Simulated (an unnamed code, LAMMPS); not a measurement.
# Gaps and forces of glassy Ga2O3 (115 atoms) up the ladder of functionals, part 2 of 4

Wanted: a ladder of functionals for glassy Ga2O3 (115 atoms) at one geometry.

unnamed code; Kohn-Sham DFT, PBE, PAW (set soft_2), plane waves.

The cell: 46 Ga and 69 O. The quench rate of 100 K/ps far exceeds what a furnace or splat quench reaches. The network of bonds at the start is that of the classical potential that made the cell. Only the Γ point is sampled, in a cell whose shortest periodic width is 11 Å.

So far. Step 3 (Plane-wave single point): The r.m.s. force component of 0.60 eV/Å and the pressure of -12 GPa set the scale for the differences below.

### 4. Functional HSE06

HSE06 mixes in a quarter of exact exchange at short range, which counters self-interaction, at a higher cost.

This step: Kohn-Sham DFT, HSE06, PAW (set soft_2), plane waves (unnamed code).

The input, input.yaml:

```yaml
crystal:
  lattice:
    - [11.0541, 0.0, 0.0]
    - [0.0, 11.0541, 0.0]
    - [0.0, 0.0, 11.0541]
  atoms:
    [... the 115 atom lines of step 3 ...]
kpoints:
  mp_grid: { grid: [1, 1, 1] }
hamiltonian:
  xc: hse06
scf:
  occupations: { method: fixed }
output:
  forces: true
  stress: true
  populations: true
  dos:
    method: { smearing: { sigma: 0.08 } }
    de: 0.1
    projected: { site_lists: { Ga: [Ga], O: [O] } }
  eigenvalues: true
```

The run is started by

```
dft run input.yaml --threads 6 --pin off --max-ram 102400MiB --backend cuda --events-out ev --progress --plain --runs-dir out
```

The log of the run:

```text
Warning: output.stress: scf.convergence.dr2_threshold = 1e-7 eV (the SCF's general default) is looser than the 1.6e-9 eV advised for a printed stress (1e-10 eV for each atom of the cell: 115, of which 16 are counted). What an SCF threshold leaves in a stress goes as its square root, and in the free energy as the threshold itself, and one threshold admits the most on a small cell: [...]
Warning: output.stress: scf.exx.energy_threshold = 1e-6 eV is looser than the 1.6e-7 eV advised for a stress under a hybrid functional (1e-8 eV for each atom of the cell: 115, of which 16 are counted). Every SCF of the exchange loop can meet its threshold on dr2 while the loop round them stops early: [...]
exact exchange: scf.exx.singularity resolves to wigner_seitz, which cuts the screened interaction at the faces of the exchange supercell's Wigner-Seitz cell, so that each pair interacts once, at the shortest of its separations (the periodic images that this leaves out come, [...]
[...]
davidson cushion auto → on  (no smearing: the cushion is to keep the highest requested band from converging to the state above it; pin scf.eigensolver.cushion to override)
[...]
GPU FFT provider: cuFFT
GPU libraries: cuBLAS 13.8.2, cuFFT 12.4.0, cuSOLVER 12.3.4
Crystal: 115 atoms, lattice volume = 1350.735 Å³
Basis set: ecut = 420 eV, 26529 PW (Γ), exchange–correlation on 150×150×150 points (8 copies of the dense FFT grid, shifted against one another)
Bands: 621, of which v1, the nominal top of the filled ones, is band 506 counted from 1 (505 counted from 0)
Symmetry: 1 space group operations
[...]
k-points: 1
[...]
GPU buffer pool allocated for 421875 grid points (all kernels)
[...]
SCF iter   1: F=—  HF=-213181.838747 eV  |F-HF|=—  |Δ(HF+E_count)|=         —  Δρ=2.77e-3  dr2=1.02e-1  ethr=1.77e-3  ⟨swp⟩=10.0  Hψ=2813  notcnv=0
[...]
SCF iter   6: F=—  HF=-213181.851140 eV  |F-HF|=—  |Δ(HF+E_count)|=   8.68e-5  Δρ=7.47e-5  dr2=4.54e-5  ethr=4.00e-8  ⟨swp⟩=3.0  Hψ=1514  notcnv=0
SCF iter   7: F=-213181.851168 eV  HF=-213181.851173 eV  |F-HF|=4.43e-6  |Δ(HF+E_count)|=   3.27e-5  Δρ=4.14e-5  dr2=1.79e-5  ethr=4.48e-9  ⟨swp⟩=4.0  Hψ=1749  notcnv=0
SCF 1 stopped early in 7 iterations: F = -213181.851168 eV  dr2 = 1.79e-5
[...]
GPU FFT provider: cuFFT
GPU libraries: cuBLAS 13.8.2, cuFFT 12.4.0, cuSOLVER 12.3.4
[...]
GPU buffer pool allocated for 421875 grid points (all kernels)
[...]
Exchange kernel: α = 0.2500, screened, ω = 0.2079 Å⁻¹, Wigner–Seitz truncation, v(0) = 950.0789 eV·Å³, q-mesh 1×1×1, nearest image of the exchange supercell L = 11.05 Å, pair-density grid 54×54×54, without the augmentation charges, whose exchange is taken in its separable form (sized by the pseudopotential files, [...]
Frozen-core exchange: fock
SCF iter   1: F=—  HF=-213187.816298 eV  |F-HF|=—  |Δ(HF+E_count)|=         —  Δρ=1.79e-2  dr2=2.23e0  ethr=1.77e-8  ⟨swp⟩=12.0  Hψ=4968  notcnv=0  reapply=1
[...]
SCF iter   7: F=—  HF=-213187.588554 eV  |F-HF|=—  |Δ(HF+E_count)|=   2.90e-3  Δρ=1.77e-4  dr2=5.50e-4  ethr=1.77e-8  ⟨swp⟩=4.0  Hψ=2331  notcnv=0
SCF iter   8: F=-213187.588434 eV  HF=-213187.588451 eV  |F-HF|=1.67e-5  |Δ(HF+E_count)|=   1.03e-4  Δρ=5.78e-5  dr2=1.37e-4  ethr=1.77e-8  ⟨swp⟩=4.0  Hψ=1583  notcnv=0
SCF 2 stopped early in 8 iterations: F = -213187.588434 eV  dr2 = 1.37e-4
  Residual-converged pass: ⟨swp⟩=4.0  Hψ=1765  notcnv=0  max |occ|·‖R‖ = 6.3e-6 eV (tolerance 6.7e-6 eV)  dr2=1.37e-4  dr2_onsite=9.25e-6  max |Δocc| = 0.0e0
hybrid outer 1: dexx = +7.129e-1 eV, tail = 1.86e-3 eV
GPU FFT provider: cuFFT
GPU libraries: cuBLAS 13.8.2, cuFFT 12.4.0, cuSOLVER 12.3.4
GPU buffer pool allocated for 421875 grid points (all kernels)
[...]
Frozen-core exchange: fock
SCF iter   1: F=—  HF=-213187.570456 eV  |F-HF|=—  |Δ(HF+E_count)|=         —  Δρ=2.01e-4  dr2=6.16e-4  ethr=9.17e-7  ⟨swp⟩=4.0  Hψ=1499  notcnv=0
[...]
SCF iter   6: F=—  HF=-213187.570400 eV  |F-HF|=—  |Δ(HF+E_count)|=   1.16e-7  Δρ=2.89e-6  dr2=1.38e-7  ethr=4.48e-11  ⟨swp⟩=4.0  Hψ=1654  notcnv=0
SCF iter   7: F=-213187.570400 eV  HF=-213187.570400 eV  |F-HF|=1.92e-9  |Δ(HF+E_count)|=   2.87e-8  Δρ=6.95e-7  dr2=5.05e-9  ethr=1.12e-11  ⟨swp⟩=3.0  Hψ=1508  notcnv=0
SCF 3 converged in 7 iterations: F = -213187.570400 eV  dr2 = 5.05e-9
[...]
hybrid outer 2: dexx = +3.121e-5 eV, tail = 5.26e-7 eV, Δε = 1.26e-2 eV (about 2.70e-4 eV left of the loop's levels), ΔF = 9.87e-3 eV/Å (tail 1.07e-3)
GPU FFT provider: cuFFT
GPU libraries: cuBLAS 13.8.2, cuFFT 12.4.0, cuSOLVER 12.3.4
GPU buffer pool allocated for 421875 grid points (all kernels)
[...]
Frozen-core exchange: fock
SCF iter   1: F=—  HF=-213187.570393 eV  |F-HF|=—  |Δ(HF+E_count)|=         —  Δρ=2.19e-6  dr2=5.30e-8  ethr=2.60e-10  ⟨swp⟩=9.0  Hψ=2423  notcnv=0  reapply=1
[...]
SCF iter   2: F=-213187.570393 eV  HF=-213187.570393 eV  |F-HF|=2.76e-9  |Δ(HF+E_count)|=   1.33e-8  Δρ=6.51e-7  dr2=7.54e-9  ethr=4.55e-12  ⟨swp⟩=4.0  Hψ=1799  notcnv=0
SCF 4 converged in 2 iterations: F = -213187.570393 eV  dr2 = 7.54e-9
[...]
hybrid SCF converged: 3 outer / 17 inner (+7 warm-up), last move |dexx| = 1.72e-8 eV, tail = 1.64e-8 eV
Stability not checked: this state was not tested for a lower state beside it, because the functional holds exact exchange (a hybrid, or Hartree-Fock), whose exchange loop this test does not read (fock_operator; see scf.lower_state_search)
Free energy (F): -213187.570393 eV
Frozen-core exchange: fock
[...]
Internal energy: -213187.570393 eV  (E = F + TS)
E sigma→0 (E₀):  -213187.570393 eV
Fermi energy:    5.938136 eV
[...]
Σ components = -213187.570393   (vs F -213187.570393, Δ=0.00e0)
--- Forces (eV/Å), atoms counted from 1 ---
  atom   1  Ga     0.61673952     1.98934558     0.45003697
  atom   2  Ga    -0.39408159    -0.63789497     0.37301076
  atom   3  Ga    -0.49066777    -1.02421521     0.04839177
  atom   4  Ga    -1.00812097     1.46368527    -0.49709435
[...]
atom 115  O      0.76595285    -0.50020855     0.41111339
  max |Σ_I F_I| component: 8.96e-5 eV/Å
--- Stress (GPa, compression-positive) ---
      -20.725897       2.236905       1.174063
        2.236905     -19.753497      -0.075019
        1.174063      -0.075019     -20.479407
  P = ⅓ Tr σ = -20.3196 GPa (-203.196 kbar)
--- Band table (eV) ---
[...]
--- Löwdin populations: 115 sites ---
  site symbol       q [e]
     0     Ga     11.9007
     1     Ga     11.8703
     2     Ga     11.9016
[...]
114      O      6.6904
  spilling = 0.003333 (of n_electrons = 1012.000000)
```

It took 60 s on 1 × NVIDIA H100 80GB HBM3 with 6 threads of AMD EPYC 7R13 (Zen 3), shared host; peak memory 5.7 GiB; 4.5 min of CPU time.

That memory is the host's; the program planned up to 5.9 GiB on the GPU.

The program notes that the exchange threshold is loose for the stress and the SCF threshold is loose for the stress.

Forces differ from the reference by 128 meV/Å r.m.s., 21 % of their size; the pressure by -8.0 GPa and the gap by +1.5 eV. It took 60 s and 24 cycles; the reference's time can't be set against it, since the two runs asked for unlike analyses.

Numbers from this run:

```yaml
free_energy: -213187.5704 eV
free_energy_per_atom: -1853.8050 eV/atom
scf_cycles: 24
pressure: -20.32 GPa
r_m_s_force_component: 0.6409 eV/Å
longest_force: 2.405 eV/Å
fermi_energy: 5.938 eV
spacing_of_highest_filled_and_lowest_empty_level: 2.112 eV
spilling_of_the_projection: 0.003333
```

Length of the force by element and coordination:

| element | coordination | atoms | mean length of the force (eV/Å) | spread | least | most |
| --- | --- | --- | --- | --- | --- | --- |
| Ga | all | 46 | 1.15 | 0.469 | 0.062 | 2.41 |
| Ga | 5 | 29 | 1.23 | 0.436 | 0.474 | 2.41 |
| Ga | 6 | 17 | 1.02 | 0.493 | 0.062 | 1.85 |
| O | all | 69 | 0.944 | 0.365 | 0.147 | 2.14 |
| O | 2 | 2 | 1.45 | 0.695 | 0.754 | 2.14 |
| O | 3 | 26 | 0.865 | 0.328 | 0.147 | 1.50 |
| O | 4 | 40 | 0.963 | 0.340 | 0.199 | 1.61 |
| O | 5 | 1 | 1.24 | 0 | 1.24 | 1.24 |

Löwdin charges by element and coordination (they lack the spilled electrons, 0.029 e an atom on average):

| element | coordination | atoms | mean charge (e) | spread | least | most |
| --- | --- | --- | --- | --- | --- | --- |
| Ga | all | 46 | 1.10 | 0.017 | 1.06 | 1.16 |
| Ga | 5 | 29 | 1.11 | 0.0148 | 1.07 | 1.16 |
| Ga | 6 | 17 | 1.09 | 0.0147 | 1.06 | 1.11 |
| O | all | 69 | -0.685 | 0.0179 | -0.721 | -0.641 |
| O | 2 | 2 | -0.714 | 0.0056 | -0.720 | -0.709 |
| O | 3 | 26 | -0.695 | 0.0134 | -0.721 | -0.671 |
| O | 4 | 40 | -0.677 | 0.0165 | -0.707 | -0.641 |
| O | 5 | 1 | -0.696 | 0 | -0.696 | -0.696 |

Density of states as counts of states in windows of 1 eV (from the Fermi level), total and the larger projections:

| from (eV) | to (eV) | total | O p | Ga s | Ga p |
| --- | --- | --- | --- | --- | --- |
| -14 | -8 | 0.0 | 0.0 | 0.0 | 0.0 |
| -8 | -7 | 7.6 | 4.6 | 2.4 | 0.4 |
| -7 | -6 | 34.8 | 21.8 | 9.9 | 1.9 |
| -6 | -5 | 35.1 | 22.7 | 7.9 | 2.5 |
| -5 | -4 | 50.4 | 37.0 | 3.2 | 8.2 |
| -4 | -3 | 54.7 | 43.0 | 1.7 | 8.0 |
| -3 | -2 | 67.9 | 57.9 | 0.9 | 7.2 |
| -2 | -1 | 86.4 | 79.2 | 0.6 | 4.2 |
| -1 | 0 | 75.7 | 72.5 | 0.3 | 1.3 |
| 0 | 1 | 1.4 | 1.4 | 0.0 | 0.0 |
| 1 | 2 | 0.0 | 0.0 | 0.0 | 0.0 |
| 2 | 3 | 2.0 | 0.1 | 1.3 | 0.0 |
| 3 | 4 | 0.0 | 0.0 | 0.0 | 0.0 |
| 4 | 5 | 10.2 | 2.8 | 3.9 | 1.6 |

The curve was stored every 0.100 eV, coarse against its broadening of 0.08 eV, so these counts are rough.

With fixed occupations the program's Fermi level is the highest filled level; weight inside the gap is the broadening of levels at its edges.

Between -21 and -14 eV lie 598 more states.

The levels nearest the highest filled one (over half full), pooled over k-points and spins:

| level less the highest filled one (eV) | occupation |
| --- | --- |
| -0.266 | 2 |
| -0.217 | 2 |
| -0.167 | 2 |
| -0.134 | 2 |
| -0.105 | 2 |
| 0 | 2 |
| 2.11 | 0 |
| 4.62 | 0 |
| 4.68 | 0 |
| 4.76 | 0 |
| 4.83 | 0 |
| 4.89 | 0 |

### 5. Functional r2SCAN (500 eV)

The meta-GGA r2SCAN uses the kinetic energy density as well as the density and its gradient. Besides, the cutoff goes from 420 to 500 eV.

This step: Kohn-Sham DFT, r2SCAN, PAW (set soft_2), plane waves (unnamed code).

Edit input.yaml of step 4 so:

```diff
@@ -10,3 +10,3 @@
 hamiltonian:
-  xc: hse06
+  xc: r2scan
 scf:
```

The log of the run:

```text
[...]
GPU FFT provider: cuFFT
GPU libraries: cuBLAS 13.8.2, cuFFT 12.4.0, cuSOLVER 12.3.4
Crystal: 115 atoms, lattice volume = 1350.735 Å³
Basis set: ecut = 500 eV, 34457 PW (Γ), exchange–correlation on 324×324×324 points (64 copies of the dense FFT grid, shifted against one another)
Bands: 621, of which v1, the nominal top of the filled ones, is band 506 counted from 1 (505 counted from 0)
Symmetry: 1 space group operations
[...]
k-points: 1
[...]
GPU buffer pool allocated for 531441 grid points (all kernels)
[...]
SCF iter   1: F=—  HF=-213605.469320 eV  |F-HF|=—  |Δ(HF+E_count)|=         —  Δρ=1.46e-2  dr2=1.70e0  dr2_τ=3.33e0  ethr=1.77e-3  ⟨swp⟩=5.0  Hψ=1835  notcnv=0  defer=112
[...]
SCF iter   9: F=—  HF=-213606.841140 eV  |F-HF|=—  |Δ(HF+E_count)|=   6.67e-7  Δρ=8.93e-6  dr2=1.19e-6  dr2_τ=7.27e-8  ethr=6.74e-10  ⟨swp⟩=2.0  Hψ=1016  notcnv=0  defer=108
SCF iter  10: F=-213606.841140 eV  HF=-213606.841140 eV  |F-HF|=1.91e-8  |Δ(HF+E_count)|=   1.94e-7  Δρ=2.32e-6  dr2=7.45e-8  dr2_τ=6.82e-9  ethr=9.88e-12  ⟨swp⟩=9.0  Hψ=3279  notcnv=0
SCF 1 converged in 10 iterations: F = -213606.841140 eV  dr2 = 7.45e-8
[...]
SCF converged after 10 iterations
Free energy (F): -213606.841140 eV
[...]
Internal energy: -213606.841140 eV  (E = F + TS)
E sigma→0 (E₀):  -213606.841140 eV
Fermi energy:    6.689572 eV
[...]
Σ components = -213606.841140   (vs F -213606.841140, Δ=0.00e0)
--- Forces (eV/Å), atoms counted from 1 ---
  atom   1  Ga     0.56877453     1.97232379     0.36998031
  atom   2  Ga    -0.41004373    -0.55959242     0.33193463
  atom   3  Ga    -0.49340296    -0.95304724     0.01957728
  atom   4  Ga    -0.92831659     1.45729713    -0.47812279
[...]
atom 115  O      0.72609361    -0.49234228     0.37835162
  max |Σ_I F_I| component: 6.56e-5 eV/Å
--- Stress (GPa, compression-positive) ---
      -20.334363       2.118903       1.171194
        2.118903     -19.485775      -0.051000
        1.171195      -0.051000     -20.135589
  P = ⅓ Tr σ = -19.9852 GPa (-199.852 kbar)
--- Band table (eV) ---
[...]
--- Löwdin populations: 115 sites ---
  site symbol       q [e]
     0     Ga     11.9168
     1     Ga     11.8999
     2     Ga     11.9224
[...]
114      O      6.6775
  spilling = 0.003216 (of n_electrons = 1012.000000)
```

Elapsed: 4.9 s, on 1 × NVIDIA H100 80GB HBM3 with 6 threads; peak memory 1.4 GiB; 6.7 s of CPU time.

That memory is the host's; the program planned up to 5.6 GiB on the GPU.

Forces differ from the reference by 93 meV/Å r.m.s., 15 % of their size; the pressure by -7.7 GPa and the gap by +0.53 eV.

### 6. Functional LDA

LDA has no gradient correction and tends to overbind.

This step: Kohn-Sham DFT, LDA, PAW (set soft_2), plane waves (unnamed code).

Edit input.yaml of step 5 so:

```diff
@@ -10,3 +10,3 @@
 hamiltonian:
-  xc: r2scan
+  xc: lda
 scf:
```

The log of the run:

```text
[...]
GPU FFT provider: cuFFT
GPU libraries: cuBLAS 13.8.2, cuFFT 12.4.0, cuSOLVER 12.3.4
Crystal: 115 atoms, lattice volume = 1350.735 Å³
Basis set: ecut = 420 eV, 26529 PW (Γ)
Bands: 621, of which v1, the nominal top of the filled ones, is band 506 counted from 1 (505 counted from 0)
Symmetry: 1 space group operations
[...]
k-points: 1
[...]
GPU buffer pool allocated for 421875 grid points (all kernels)
[...]
SCF iter   1: F=—  HF=-208845.184216 eV  |F-HF|=—  |Δ(HF+E_count)|=         —  Δρ=1.95e-2  dr2=4.49e0  ethr=1.77e-3  ⟨swp⟩=5.0  Hψ=1804  notcnv=0  defer=112
[...]
SCF iter  10: F=—  HF=-208843.978620 eV  |F-HF|=—  |Δ(HF+E_count)|=   9.72e-8  Δρ=8.75e-6  dr2=9.60e-7  ethr=1.21e-10  ⟨swp⟩=2.0  Hψ=1017  notcnv=0  defer=108
SCF iter  11: F=-208843.978619 eV  HF=-208843.978619 eV  |F-HF|=4.28e-9  |Δ(HF+E_count)|=   1.73e-7  Δρ=1.25e-6  dr2=2.45e-8  ethr=9.88e-12  ⟨swp⟩=10.0  Hψ=3354  notcnv=0
SCF 1 converged in 11 iterations: F = -208843.978619 eV  dr2 = 2.45e-8
[...]
SCF converged after 11 iterations
Free energy (F): -208843.978619 eV
[...]
Internal energy: -208843.978619 eV  (E = F + TS)
E sigma→0 (E₀):  -208843.978619 eV
Fermi energy:    6.665488 eV
[...]
Σ components = -208843.978619   (vs F -208843.978619, Δ=0.00e0)
--- Forces (eV/Å), atoms counted from 1 ---
  atom   1  Ga     0.57812076     1.89366198     0.46215381
  atom   2  Ga    -0.35909249    -0.57410533     0.35054708
  atom   3  Ga    -0.44806006    -0.89486940     0.01357973
  atom   4  Ga    -0.94498902     1.32929951    -0.40789385
[...]
atom 115  O      0.69305866    -0.40730468     0.27856983
  max |Σ_I F_I| component: 1.56e-4 eV/Å
--- Stress (GPa, compression-positive) ---
      -23.366661       2.073424       1.080687
        2.073424     -22.441242      -0.083360
        1.080687      -0.083360     -23.093701
  P = ⅓ Tr σ = -22.9672 GPa (-229.672 kbar)
--- Band table (eV) ---
[...]
--- Löwdin populations: 115 sites ---
  site symbol       q [e]
     0     Ga     12.0448
     1     Ga     12.0242
     2     Ga     12.0476
[...]
114      O      6.5920
  spilling = 0.003044 (of n_electrons = 1012.000000)
```

Run time: 3.3 s. Hardware: 1 × NVIDIA H100 80GB HBM3 with 6 threads; peak memory 1.1 GiB; 4.6 s of CPU time.

That memory is the host's; the program planned up to 4.9 GiB on the GPU.

Forces differ from the reference by 120 meV/Å r.m.s., 20 % of their size; the pressure by -11 GPa and the gap by -0.084 eV.

(Continued in part 3 of 4.)

[Logs are printed without paths, hosts, clocks, repeated set-up lines and the standing remarks that a program may print on its own settings, such as how far it seeks lower states.]

[Hosts, paths, dates, database ids (printed as entryN), source tags and the programs' standing remarks are cut or masked in the printed files.]
